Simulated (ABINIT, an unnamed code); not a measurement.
Computed results, one entry a study.

```xyz
2
Lattice="4.003 0.000 0.000 -2.001 3.467 0.000 0.000 0.000 14.600" Properties=species:S:1:pos:R:3 subject="Sb (P-3m1): phonons by linear response" method="DFT LDA, scalar-relativistic, plane waves, HGH norm-conserving pseudopotentials" program="ABINIT 10.8.3" settings_of_one_run="cutoff 20 Ha, 9×9×1 k-mesh, nonlocal form spherical harmonics, fixed occupations, tolvrs 1.00e-10, 3×3×1 q-mesh" notes="The program’s warnings: Pseudopotential file pspxc: 1, not equal TO input ixc: 7 
 and ASR/=0 not allowed with q/=0 => ASR reset to 0 locally 
. These are harmonic frequencies at zero temperature: anharmonic shifts and linewidths and thermal expansion are left out. Spin-orbit coupling is left out, which can matter for the heavy elements here. The sheet is repeated along c with vacuum between and no cut of the Coulomb interaction; dielectric tensors refer to the cell with its vacuum, no LO-TO term enters the bands, and the bending branch near Γ is rough. The HGH files keep few electrons and have no core correction, which is cheap but rough for Sb. A run in a second program is left out, since it treats the direction across the vacuum otherwise." space_group_after_relaxation="P-3m1" area_per_atom="6.94 Å²" highest_optical_zone_centre_mode_no_lo_to_term="209.6 cm⁻¹" lowest_optical_zone_centre_mode="166.7 cm⁻¹" q_mesh="3×3×1" lowest_mode_on_the_q_mesh_acoustic_ones_at_the_zone_centre_apart="24.3 cm⁻¹" zero_point_energy_per_atom="19.7 meV" heat_capacity_at_300_k="24.2 J/(mol atoms K)" vibrational_entropy_at_300_k="49.6 J/(mol atoms K)" imaginary_modes_on_the_q_mesh="none"
Sb    0.000    2.311    8.111
Sb    2.001    1.156    6.489
```

Measured cost of this study's runs, whether or not they are used above (LDA, Sb, 2 atoms), on shared hosts:

| program | run | k-mesh | cutoff | q-mesh | hardware | wall time |
| --- | --- | --- | --- | --- | --- | --- |
| unnamed code | SCF | 6×6×1 | 1142.9 eV | – | 4 threads of Arm Neoverse V2 | 2.9 s |
| unnamed code | cell relaxation | 6×6×1 | 1142.9 eV | – | 4 threads of Arm Neoverse V2 | 25 s |

Each time is that of one step. Some steps read the files of earlier runs, which need not all be listed here.

[Host names and launcher messages were left out of these logs when they were recorded.]

[Logs are printed without paths, hosts, clocks, repeated set-up lines and the standing remarks that a program may print on its own settings, such as how far it seeks lower states.]

[Hosts, paths, dates, database ids (printed as entryN), source tags and the programs' standing remarks are cut or masked in the printed files.]
